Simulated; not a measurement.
# H on Al(100): change of the work function

How does H on the bridge site change the work function of Al(100) as the layer fills?

Program: an electronic-structure code. Level of theory: plane-wave DFT, r2SCAN, built-in PAW, in the first sound run; inputs show where later runs differ. Results are calculated unless marked as measured.

Report form: the programs' logs are mostly left out.

## Step 1: Starting point

The cell holds 4 atoms: 4 Al. Its edges and angles: a = 2.864 Å, b = 2.864 Å, c = 24.075 Å, α = 90.0°, β = 90.0°, γ = 90.0°. Vacuum lies along c.

## Step 2: The clean slab

The bare slab comes first, as the zero from which every change is counted. The two lowest layers are held at bulk places and the upper ones relax. The dipole correction removes the false field that a one-sided slab makes across the periodic vacuum, so each face gets a flat vacuum level of its own.

input.yaml reads:

```yaml
crystal:
  lattice:
    - [2.8637824638, 0.0, 0.0]
    - [0.0, 2.8637824638, 0.0]
    - [0.0, 0.0, 24.075]
  atoms:
    - { symbol: Al, position: [0.5, 0.5, 0.3738317757] }
    - { symbol: Al, position: [0.0, 0.0, 0.4579439252] }
    - { symbol: Al, position: [0.5, 0.5, 0.5420560748] }
    - { symbol: Al, position: [0.0, 0.0, 0.6261682243] }
kpoints:
  mp_grid: { grid: [10, 10, 1] }
hamiltonian:
  xc: r2scan
scf:
  occupations: { method: fermi_dirac, width: 0.1 }
  convergence: { dr2_threshold: 1.0e-08 }
efield:
  axis: 3
  dipole_correction: true
  ramp_position: 0.97
  ramp_width: 0.06
relax:
  f_tol: 0.02
  max_steps: 60
  constraints: [{ sites: [0, 1] }]
output:
  write_potential: true
  write_density: true
  volumetric_format: npy
```

Command:

```console
> dft run input.yaml --threads 4 --pin off --max-ram 6144MiB --backend cpu --events-out ev --progress --plain --runs-dir out
```

The job ended after 10 s (4 threads of Arm Neoverse V2, shared host; peak memory 0.86 GiB; 39 s of CPU time).

The steps of the relaxation:

| step | energy less that of the first step (eV) | largest force component (eV/Å) |
| --- | --- | --- |
| 1 | 0.0000 | 0.1488 |
| 2 | -0.0026 | 0.0604 |
| 3 | -0.0036 | 0.0109 |

The run keeps the 8 symmetry operations that it works with, so distortions that break them were not tested.

The atoms that moved most (Å):

| atom | dx | dy | dz | length |
| --- | --- | --- | --- | --- |
| Al3 | 0.000 | 0.000 | 0.044 | 0.044 |
| Al4 | 0.000 | 0.000 | 0.041 | 0.041 |

The relaxed structure:

```xyz
4
Lattice="2.8638 0.0000 0.0000 0.0000 2.8638 0.0000 0.0000 0.0000 24.0750" Properties=species:S:1:pos:R:3
Al    1.4319    1.4319    9.0000
Al    0.0000    0.0000   11.0250
Al    1.4319    1.4319   13.0941
Al    0.0000    0.0000   15.1159
```

This step gave:

* energy at zero smearing: -2160.4542 eV
* work function, upper face: 4.405 eV
* dipole along the normal: -2.64e-5 e·Å

Running mean over 2.025 Å of the planar mean; the ramp of the sawtooth is left out. Electron's electrostatic potential energy less the Fermi level against z:

z (Å), electron's electrostatic potential energy less the Fermi level (eV) and a bar from the least value:
```
      3.0       4.40 ##############################
      3.5       4.40 ##############################
      4.0       4.40 ##############################
      4.5       4.40 ##############################
      5.0       4.40 ##############################
      5.5       4.39 ##############################
      6.0       4.34 ##############################
      6.5       4.17 #############################
      7.0       3.60 ###########################
      7.5       1.97 ######################
      8.0      -0.45 ##############
      8.5      -2.77 ######
      9.0      -4.13 ##
      9.5      -4.48 #
     10.0      -4.59 
     10.5      -4.65 
     11.0      -4.65 
     11.5      -4.55 
     12.0      -4.52 
     12.5      -4.54 
     13.0      -4.64 
     13.5      -4.67 
     14.0      -4.62 
     14.5      -4.53 
     15.0      -4.28 #
     15.5      -3.22 #####
     16.0      -1.02 ############
     16.5       1.42 ####################
     17.0       3.35 ###########################
     17.5       4.09 #############################
     18.0       4.32 ##############################
     18.5       4.38 ##############################
     19.0       4.40 ##############################
     19.5       4.40 ##############################
     20.0       4.40 ##############################
     20.5       4.40 ##############################
     21.0       4.40 ##############################
```

The relaxation took 3 steps and lowered the energy by 0.0036 eV; the largest force on the free atoms ends at 0.011 eV/Å.

The work function of the upper face is 4.40 eV.

## Step 3: Adsorbate added, k-mesh 4×4×1, coverage 0.111 ML

System of this step: Al36H (H/Al(100)). The cell holds 37 atoms: 36 Al and 1 H. Cell: a = 8.591 Å, b = 8.591 Å, c = 24.626 Å, α = 90.0°, β = 90.0°, γ = 90.0°. Vacuum lies along c.

The clean slab as it ended is repeated in the plane and the adsorbate is set on one face; the cell's size fixes the coverage, and the k-mesh shrinks with it to keep the sampling density about even. Adsorbate and upper layers relax, since the dipole depends on the height.

input.yaml reads:

```yaml
crystal:
  lattice:
    - [8.5913473914, 0.0, 0.0]
    - [0.0, 8.5913473914, 0.0]
    - [0.0, 0.0, 24.625839563]
  atoms:
    - { symbol: Al, position: [0.1666666667, 0.1666666667, 0.3654697732] }
    - { symbol: Al, position: [0.0, 0.0, 0.4477004721] }
    - { symbol: Al, position: [0.1666666667, 0.1666666667, 0.5317231692] }
    - { symbol: Al, position: [0.0, 0.0, 0.6138207706] }
    - { symbol: Al, position: [0.1666666667, 0.5, 0.3654697732] }
    - { symbol: Al, position: [0.0, 0.3333333333, 0.4477004721] }
    - { symbol: Al, position: [0.1666666667, 0.5, 0.5317231692] }
    - { symbol: Al, position: [0.0, 0.3333333333, 0.6138207706] }
[... 25 atom lines left out ...]
    - { symbol: Al, position: [0.6666666667, 0.6666666667, 0.4477004721] }
    - { symbol: Al, position: [0.8333333333, 0.8333333333, 0.5317231692] }
    - { symbol: Al, position: [0.6666666667, 0.6666666667, 0.6138207706] }
    - { symbol: H, position: [0.1666666667, 0.0, 0.6345302268] }
kpoints:
  mp_grid: { grid: [4, 4, 1] }
hamiltonian:
  xc: r2scan
scf:
  occupations: { method: fermi_dirac, width: 0.1 }
  convergence: { dr2_threshold: 1.0e-08 }
efield:
  axis: 3
  dipole_correction: true
  ramp_position: 0.97
  ramp_width: 0.06
relax:
  f_tol: 0.02
  max_steps: 60
  constraints:
    - { sites: [0, 1, 4, 5, 8, 9, 12, 13, 16, 17, 20, 21, 24, 25, 28, 29, 32, 33] }
output:
  bader: true
  write_potential: true
  write_density: true
  volumetric_format: npy
```

Elapsed: 7.1 min, on 4 threads; peak memory 4.9 GiB; 28 min of CPU time.

The steps of the relaxation:

| step | energy less that of the first step (eV) | largest force component (eV/Å) |
| --- | --- | --- |
| 1 | 0.0000 | 2.1908 |
| 2 | -0.5803 | 1.2416 |
| 3 | -0.7905 | 0.2275 |
| 4 | -0.7980 | 0.2473 |
| 5 | -0.8127 | 0.0185 |

The run keeps the 4 symmetry operations that it works with, so distortions that break them were not tested.

The atoms that moved most (Å):

| atom | dx | dy | dz | length |
| --- | --- | --- | --- | --- |
| H37 | 0.000 | 0.000 | 0.453 | 0.453 |
| Al8 | -0.008 | 0.019 | -0.135 | 0.137 |
| Al20 | 0.008 | 0.019 | -0.135 | 0.137 |
| Al12 | -0.008 | -0.019 | -0.135 | 0.137 |
| Al24 | 0.008 | -0.019 | -0.135 | 0.137 |
| Al32 | 0.000 | 0.001 | -0.133 | 0.133 |
| Al36 | 0.000 | -0.001 | -0.133 | 0.133 |
| Al19 | 0.001 | 0.000 | -0.108 | 0.108 |

Final coordinates:

```xyz
37
Lattice="8.5913 0.0000 0.0000 0.0000 8.5913 0.0000 0.0000 0.0000 24.6258" Properties=species:S:1:pos:R:3
Al    1.4319    1.4319    9.0000
Al    0.0000    0.0000   11.0250
Al    1.4319    1.4175   13.0147
Al    0.0007    0.0000   15.0146
Al    1.4319    4.2957    9.0000
Al    0.0000    2.8638   11.0250
Al    1.4319    4.2957   12.9866
Al   -0.0080    2.8828   14.9807
Al    1.4319    7.1595    9.0000
Al    0.0000    5.7276   11.0250
Al    1.4319    7.1738   13.0147
Al   -0.0080    5.7086   14.9807
Al    4.2957    1.4319    9.0000
Al    2.8638    0.0000   11.0250
Al    4.3043    1.4325   12.9929
Al    2.8631    0.0000   15.0146
Al    4.2957    4.2957    9.0000
Al    2.8638    2.8638   11.0250
Al    4.2967    4.2957   12.9862
Al    2.8718    2.8828   14.9807
Al    4.2957    7.1595    9.0000
Al    2.8638    5.7276   11.0250
Al    4.3043    7.1589   12.9929
Al    2.8718    5.7086   14.9807
Al    7.1595    1.4319    9.0000
Al    5.7276    0.0000   11.0250
Al    7.1508    1.4325   12.9929
Al    5.7276    0.0000   15.0126
Al    7.1595    4.2957    9.0000
Al    5.7276    2.8638   11.0250
Al    7.1584    4.2957   12.9862
Al    5.7276    2.8645   14.9826
Al    7.1595    7.1595    9.0000
Al    5.7276    5.7276   11.0250
Al    7.1508    7.1589   12.9929
Al    5.7276    5.7268   14.9826
H     1.4319    0.0000   16.0788
```

This step gave:

```yaml
energy_at_zero_smearing: -19460.5289 eV
work_function_upper_face: 4.372 eV
work_function_lower_face: 4.395 eV
dipole_along_the_normal: 0.009622 e·Å
step_between_the_vacuum_levels: -0.02359 eV
```

Running mean over 2.025 Å of the planar mean; the ramp of the sawtooth is left out. Electron's electrostatic potential energy less the Fermi level against z:

| z (Å) | electron's electrostatic potential energy less the Fermi level (eV) |
| --- | --- |
| 3.5 | 4.40 |
| 4.0 | 4.39 |
| 4.5 | 4.39 |
| 5.0 | 4.39 |
| 5.5 | 4.38 |
| 6.0 | 4.33 |
| 6.5 | 4.16 |
| 7.0 | 3.58 |
| 7.5 | 1.93 |
| 8.0 | -0.505 |
| 8.5 | -2.84 |
| 9.0 | -4.21 |
| 9.5 | -4.54 |
| 10.0 | -4.60 |
| 10.5 | -4.63 |
| 11.0 | -4.68 |
| 11.5 | -4.80 |
| 12.0 | -4.82 |
| 12.5 | -4.80 |
| 13.0 | -4.71 |
| 13.5 | -4.73 |
| 14.0 | -4.73 |
| 14.5 | -4.66 |
| 15.0 | -4.30 |
| 15.5 | -2.94 |
| 16.0 | -0.606 |
| 16.5 | 1.83 |
| 17.0 | 3.49 |
| 17.5 | 4.13 |
| 18.0 | 4.31 |
| 18.5 | 4.35 |
| 19.0 | 4.37 |
| 19.5 | 4.37 |
| 20.0 | 4.37 |
| 20.5 | 4.37 |
| 21.0 | 4.37 |
| 21.5 | 4.37 |

The relaxation took 5 steps and lowered the energy by 0.81 eV; the largest force on the free atoms ends at 0.019 eV/Å.

The covered face has 4.37 eV, -0.03 eV against the clean one; the bare back face has moved by -0.01 eV, a measure of how thin the slab is.

## Step 4: The covered slab, k-mesh 5×5×1, coverage 0.25 ML

System of this step: Al16H (H/Al(100)). The cell holds 17 atoms: 16 Al and 1 H. Cell: a = 5.728 Å, b = 5.728 Å, c = 24.626 Å, α = 90.0°, β = 90.0°, γ = 90.0°. Vacuum lies along c.

Another coverage, to see how the dipoles act on each other as their distance changes.

input.yaml reads:

```yaml
crystal:
  lattice:
    - [5.7275649276, 0.0, 0.0]
    - [0.0, 5.7275649276, 0.0]
    - [0.0, 0.0, 24.625839563]
  atoms:
    - { symbol: Al, position: [0.25, 0.25, 0.3654697732] }
    - { symbol: Al, position: [0.0, 0.0, 0.4477004721] }
    - { symbol: Al, position: [0.25, 0.25, 0.5317231692] }
    - { symbol: Al, position: [0.0, 0.0, 0.6138207706] }
    - { symbol: Al, position: [0.25, 0.75, 0.3654697732] }
    - { symbol: Al, position: [0.0, 0.5, 0.4477004721] }
    - { symbol: Al, position: [0.25, 0.75, 0.5317231692] }
    - { symbol: Al, position: [0.0, 0.5, 0.6138207706] }
    - { symbol: Al, position: [0.75, 0.25, 0.3654697732] }
    - { symbol: Al, position: [0.5, 0.0, 0.4477004721] }
    - { symbol: Al, position: [0.75, 0.25, 0.5317231692] }
    - { symbol: Al, position: [0.5, 0.0, 0.6138207706] }
    - { symbol: Al, position: [0.75, 0.75, 0.3654697732] }
    - { symbol: Al, position: [0.5, 0.5, 0.4477004721] }
    - { symbol: Al, position: [0.75, 0.75, 0.5317231692] }
    - { symbol: Al, position: [0.5, 0.5, 0.6138207706] }
    - { symbol: H, position: [0.25, 0.0, 0.6345302268] }
kpoints:
  mp_grid: { grid: [5, 5, 1] }
hamiltonian:
  xc: r2scan
scf:
  occupations: { method: fermi_dirac, width: 0.1 }
  convergence: { dr2_threshold: 1.0e-08 }
efield:
  axis: 3
  dipole_correction: true
  ramp_position: 0.97
  ramp_width: 0.06
relax:
  f_tol: 0.02
  max_steps: 60
  constraints: [{ sites: [0, 1, 4, 5, 8, 9, 12, 13] }]
output:
  bader: true
  dos: { projected: true, e_range: [-8, 4] }
  write_potential: true
  write_density: true
  volumetric_format: npy
  elf: true
```

Elapsed: 2.2 min, on 4 threads; peak memory 2.5 GiB.

The steps of the relaxation:

| step | energy less that of the first step (eV) | largest force component (eV/Å) |
| --- | --- | --- |
| 1 | 0.0000 | 2.1468 |
| 2 | -0.4155 | 1.2181 |
| 3 | -0.6037 | 0.2868 |
| 4 | -0.6211 | 0.1672 |
| 5 | -0.6298 | 0.0171 |

The run keeps the 4 symmetry operations that it works with, so distortions that break them were not tested.

The atoms that moved most (Å):

| atom | dx | dy | dz | length |
| --- | --- | --- | --- | --- |
| H17 | 0.000 | 0.000 | 0.539 | 0.539 |
| Al12 | 0.028 | 0.000 | 0.037 | 0.047 |
| Al4 | -0.028 | 0.000 | 0.037 | 0.047 |
| Al16 | 0.021 | 0.000 | -0.018 | 0.028 |
| Al8 | -0.021 | 0.000 | -0.018 | 0.028 |
| Al7 | 0.000 | 0.020 | 0.018 | 0.027 |
| Al3 | 0.000 | -0.020 | 0.018 | 0.027 |
| Al15 | 0.000 | -0.005 | -0.010 | 0.011 |

Final coordinates:

```xyz
17
Lattice="5.7276 0.0000 0.0000 0.0000 5.7276 0.0000 0.0000 0.0000 24.6258" Properties=species:S:1:pos:R:3
Al    1.4319    1.4319    9.0000
Al    0.0000    0.0000   11.0250
Al    1.4319    1.4121   13.1122
Al   -0.0281    0.0000   15.1529
Al    1.4319    4.2957    9.0000
Al    0.0000    2.8638   11.0250
Al    1.4319    4.3155   13.1122
Al   -0.0214    2.8638   15.0974
Al    4.2957    1.4319    9.0000
Al    2.8638    0.0000   11.0250
Al    4.2957    1.4370   13.0844
Al    2.8919    0.0000   15.1529
Al    4.2957    4.2957    9.0000
Al    2.8638    2.8638   11.0250
Al    4.2957    4.2906   13.0844
Al    2.8852    2.8638   15.0974
H     1.4319    0.0000   16.1645
```

This step gave:

```
energy at zero smearing        : -8657.7410 eV
work function, upper face      : 4.341 eV
work function, lower face      : 4.388 eV
dipole along the normal        : 0.008577 e·Å
step between the vacuum levels : -0.04731 eV
```

The density of states has structure finer than the step of the table below, so its rows give means over 0.25 eV, whole bins alone (the curve runs from -8 to 1.98 eV). Peaks (eV: height): -6.710: 11.3, -4.480: 13.2, -3.760: 12.9, 0.450: 14.0, 0.570: 13.6, 1.620: 11.3, 1.800: 15.8.

Table of density of states by energy, zero at the Fermi level; means over each step:

| energy (eV) | density of states (states/eV a cell) |
| --- | --- |
| -7.75 | 2.24 |
| -7.50 | 3.32 |
| -7.25 | 3.99 |
| -7.00 | 3.07 |
| -6.75 | 4.32 |
| -6.50 | 6.59 |
| -6.25 | 3.84 |
| -6.00 | 4.16 |
| -5.75 | 4.08 |
| -5.50 | 2.53 |
| -5.25 | 3.76 |
| -5.00 | 5.06 |
| -4.75 | 6.16 |
| -4.50 | 6.20 |
| -4.25 | 4.14 |
| -4.00 | 5.16 |
| -3.75 | 6.02 |
| -3.50 | 4.18 |
| -3.25 | 5.18 |
| -3.00 | 6.93 |
| -2.75 | 4.68 |
| -2.50 | 6.11 |
| -2.25 | 6.49 |
| -2.00 | 6.89 |
| -1.75 | 7.10 |
| -1.50 | 5.46 |
| -1.25 | 5.23 |
| -1.00 | 5.23 |
| -0.75 | 7.55 |
| -0.50 | 6.67 |
| -0.25 | 6.20 |
| 0.00 | 6.75 |
| 0.25 | 4.55 |
| 0.50 | 10.7 |
| 0.75 | 5.30 |
| 1.00 | 5.71 |
| 1.25 | 5.67 |
| 1.50 | 6.85 |
| 1.75 | 9.36 |

Projected DOS per atom over height of the atomic layer and energy from the Fermi level. Layers: Al4 Al4 Al4 Al4 H from below.

Ten even steps from '_' (0.032 states/eV) to '@' (0.566 states/eV), each cell a mean:
```
@@****@@__
##====**__
##====**__
##@@@@**__
@@==++@@__
@@++++@@__
%%====##__
##++++**__
%%####**..
##******__
##==++**__
##++++**..
++++++++..
====++==__
++****++--
========..
::::::::--
--====----
==****==::
::------::
--==----==
..----....
```
Columns: height of the atomic layer (Å) from 9 to 16.2 (not evenly spaced); rows upwards: energy from the Fermi level (eV) from -7.96 to 1.95.

Valence density in the ca plane at fractional y = 0.000, with atoms of Al and H within 0.2 Å of it. It is the smooth field of the valence electrons, not physical close to the nuclei.

Ten steps, logarithmic in the rise over the least value, from '0' (0.0 e/Å³) to '9' (1.2 e/Å³), each cell a mean:
```
23445556544565555565444543100000000000000000
23455566655665555566555542100000000000000000
34556666666666666666666542100000000000000000
34566666666666666666666542100000000000000000
34556666666666666666666542100000000000000000
23455566655665555566555542100000000000000000
23445556544565555565445543100000000000000000
23444555434565555565445543210000000000000000
23455556545565555565556654210000000000000000
34555566666666556666667875310000000000000000
34566666666666666666678996310000000000000000
34566666666666666666678996310000000000000000
34555566666666556666667875310000000000000000
23445556545565555565556654210000000000000000
23444555434565555565444543200000000000000000
```
Columns run along c (16.0 Å, from fractional 0.31 to 0.96 of the cell), rows up along a (5.7 Å). Atoms in or near the plane, at fractional coordinates: Al at (0.45, 0.00), Al at (0.62, 0.00), Al at (0.45, 0.50), Al at (0.62, 0.50), H at (0.66, 0.25).

ELF in the ca plane at fractional y = 0.000, with atoms of Al and H within 0.2 Å of it. It is the smooth field of the valence electrons, not physical close to the nuclei.

Ten even steps from '0' (0.00 × 1e-1) to '9' (9.98 × 1e-1), each cell a mean:
```
12222344100254322441001553100000000000000000
23444455423555444454346764200000000000000000
45676556666555555556788864210000000000000000
46777666666555666556788764210000000000000000
45666556666555555556788864210000000000000000
23444455422555444454336764200000000000000000
12222344100254322441111553100000000000000000
11222243010154222441111453100000000000000000
23333345211354333553015875310000000000000000
35565556645565455665359998630000000000000000
46776666666555566664479999851000000000000000
46776666666555566664479999851000000000000000
35565556655665455665359998630000000000000000
22333345201354333553015875310000000000000000
11222243010154222441111453100000000000000000
```
Columns run along c (16.0 Å, from fractional 0.31 to 0.96 of the cell), rows up along a (5.7 Å). Atoms in or near the plane, at fractional coordinates: Al at (0.45, 0.00), Al at (0.62, 0.00), Al at (0.45, 0.50), Al at (0.62, 0.50), H at (0.66, 0.25).

Electrostatic potential energy in the ca plane at fractional y = 0.000, with atoms of Al and H within 0.2 Å of it. With pseudopotentials it is smooth inside the atoms' cores, unlike the true potential.

Ten even steps from '0' (-18 eV) to '9' (4 eV), each cell a mean:
```
99999872032047898730330278999999999999999999
99988875100268888861001589999999999999999999
99887887645688878876446789999999999999999999
99877888777788777887777899999999999999999999
99887887645678878876446789999999999999999999
99988875100268888861001589999999999999999999
99999872032047888730330278999999999999999999
99999861153047898730440278999999999999999999
99998873010058888750000479999999999999999999
99888886322478888874224568999999999999999999
99877888766788777887665008999999999999999999
99877888766788777887664018999999999999999999
99888886312578888874224578999999999999999999
99998873010058888750000479999999999999999999
99999861154047898730440278999999999999999999
```
Columns run along c (16.0 Å, from fractional 0.31 to 0.96 of the cell; values clipped at the 3rd and 97th percentile), rows up along a (5.7 Å). Atoms in or near the plane, at fractional coordinates: Al at (0.45, 0.00), Al at (0.62, 0.00), Al at (0.45, 0.50), Al at (0.62, 0.50), H at (0.66, 0.25).

The relaxation took 5 steps and lowered the energy by 0.63 eV; the largest force on the free atoms ends at 0.017 eV/Å.

By hand: a sheet of dipoles makes a step −p/(ε₀A) in the electron's potential. With e/ε₀ = 180.95 V·Å, p = 0.008577 e·Å and A = 32.80 Å², that is −180.95 × (0.008577) / 32.80 = -0.047 eV, and the two vacuum levels of the run differ by -0.047 eV.

The covered face has 4.34 eV, -0.06 eV against the clean one; the bare back face has moved by -0.02 eV, a measure of how thin the slab is.

[end of part 1 of 2]

[Logs are printed without paths, hosts, clocks, repeated set-up lines and the standing remarks that a program may print on its own settings, such as how far it seeks lower states.]

[Hosts, paths, dates, database ids (printed as entryN), source tags and the programs' standing remarks are cut or masked in the printed files.]

[Maps of the electrostatic potential energy from the program leave out the sawtooth potential of an applied field or a dipole correction, so their vacuum need not be flat; planar profiles and work functions include it.]

[The density of states shown here was stored with 400 of the rows of the run's finer table, so its peaks can read low, often by over a quarter, or be missed, and its means over a window can be off by a tenth or more.]
